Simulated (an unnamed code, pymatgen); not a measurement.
**Powder indexing, worked**

The list is the powder pattern of one crystalline phase, taken with X-rays of λ = 0.8266 Å. It contains Au, S and H. Its calculated density is 4.74 g/cm³.

The pattern is calculated, not measured: kinematic powder X-ray diffraction, neutral independent atoms without anomalous dispersion, Lorentz-polarisation factor of an unpolarised beam without monochromator (pymatgen; no thermal factor). Listed are lines of intensity 0.1 or more between 0° and 20°.

| 2θ (°) | I |
| --- | --- |
| 4.939 | 7.0 |
| 9.887 | 55.0 |
| 10.062 | 100.0 |
| 13.225 | 9.9 |
| 14.310 | 21.1 |
| 14.854 | 2.6 |
| 16.050 | 29.3 |
| 16.698 | 2.0 |
| 16.803 | 3.5 |
| 17.270 | 21.1 |
| 17.573 | 6.0 |
| 18.265 | 0.4 |
| 18.886 | 39.4 |
| 19.849 | 3.3 |

Q: What are the crystal system, the lattice parameters and the possible space groups?

The lines index on orthorhombic axes, where 1/d² = h²/a² + k²/b² + l²/c². Least squares over the listed lines gives 1/a² = 0.079952, 1/b² = 0.010869 and 1/c² = 0.034151 Å⁻².

```
2θ (°)  1/d² obs  hkl  1/d² calc
 4.939   0.01087  010    0.01087
 9.887   0.04347  020    0.04347
10.062   0.04502  011    0.04502
13.225   0.07763  021    0.07763
14.310   0.09082  110    0.09082
14.854   0.09782  030    0.09782
16.050   0.11410  101    0.11410
16.698   0.12343  120    0.12343
16.803   0.12497  111    0.12497
17.270   0.13196  031    0.13197
17.573   0.13660  002    0.13660
18.265   0.14748  012    0.14747
18.886   0.15758  121    0.15758
19.849   0.17390  040    0.17390
```

Cell: a = 3.5366 Å, b = 9.5921 Å, c = 5.4113 Å; volume 183.6 Å³. The axes may be named in another order, which changes the symbols below.

In the true structure no condition holds for general hkl: the lattice is primitive. Further conditions: h0l: h+l=2n (conditions on zones mark glide planes, those on rows screw axes). Absences alone leave P2_1nm, Pmn2_1 and Pmnm; intensities must choose among them.

The cell's mass is ρV/1.6605 = 524 u, which 2 × HAuS2 (262.10 u each) matches.

Structure used (HAuS₂, Pmn2_1 (no. 31)):

```
site  atom    x       y       z
  2a    Au    0  0.7729  0.2806
  2a     S    0  0.1249  0.0045
  2a     S    0  0.3368  0.5547
  2a     H  1/2  0.7505  0.8453
```

A made-up structure: cell and coordinates come from a PBE relaxation of a made-up starting structure.

Measured cost of the runs behind these results (HAuS2), all on 4 threads of Intel Xeon Platinum 8559C (Emerald Rapids), shared host:

| program | run | level | atoms | k-mesh | cutoff | wall time |
| --- | --- | --- | --- | --- | --- | --- |
| pymatgen | X-ray powder pattern | – | – | – | – | 1.1 s |
| unnamed code | cell relaxation | PBE | 8 | 7×3×5 | 420 eV | 30 s |

[Logs are printed without paths, hosts, clocks, repeated set-up lines and the standing remarks that a program may print on its own settings, such as how far it seeks lower states.]

[A formula made up here can match a known compound.]
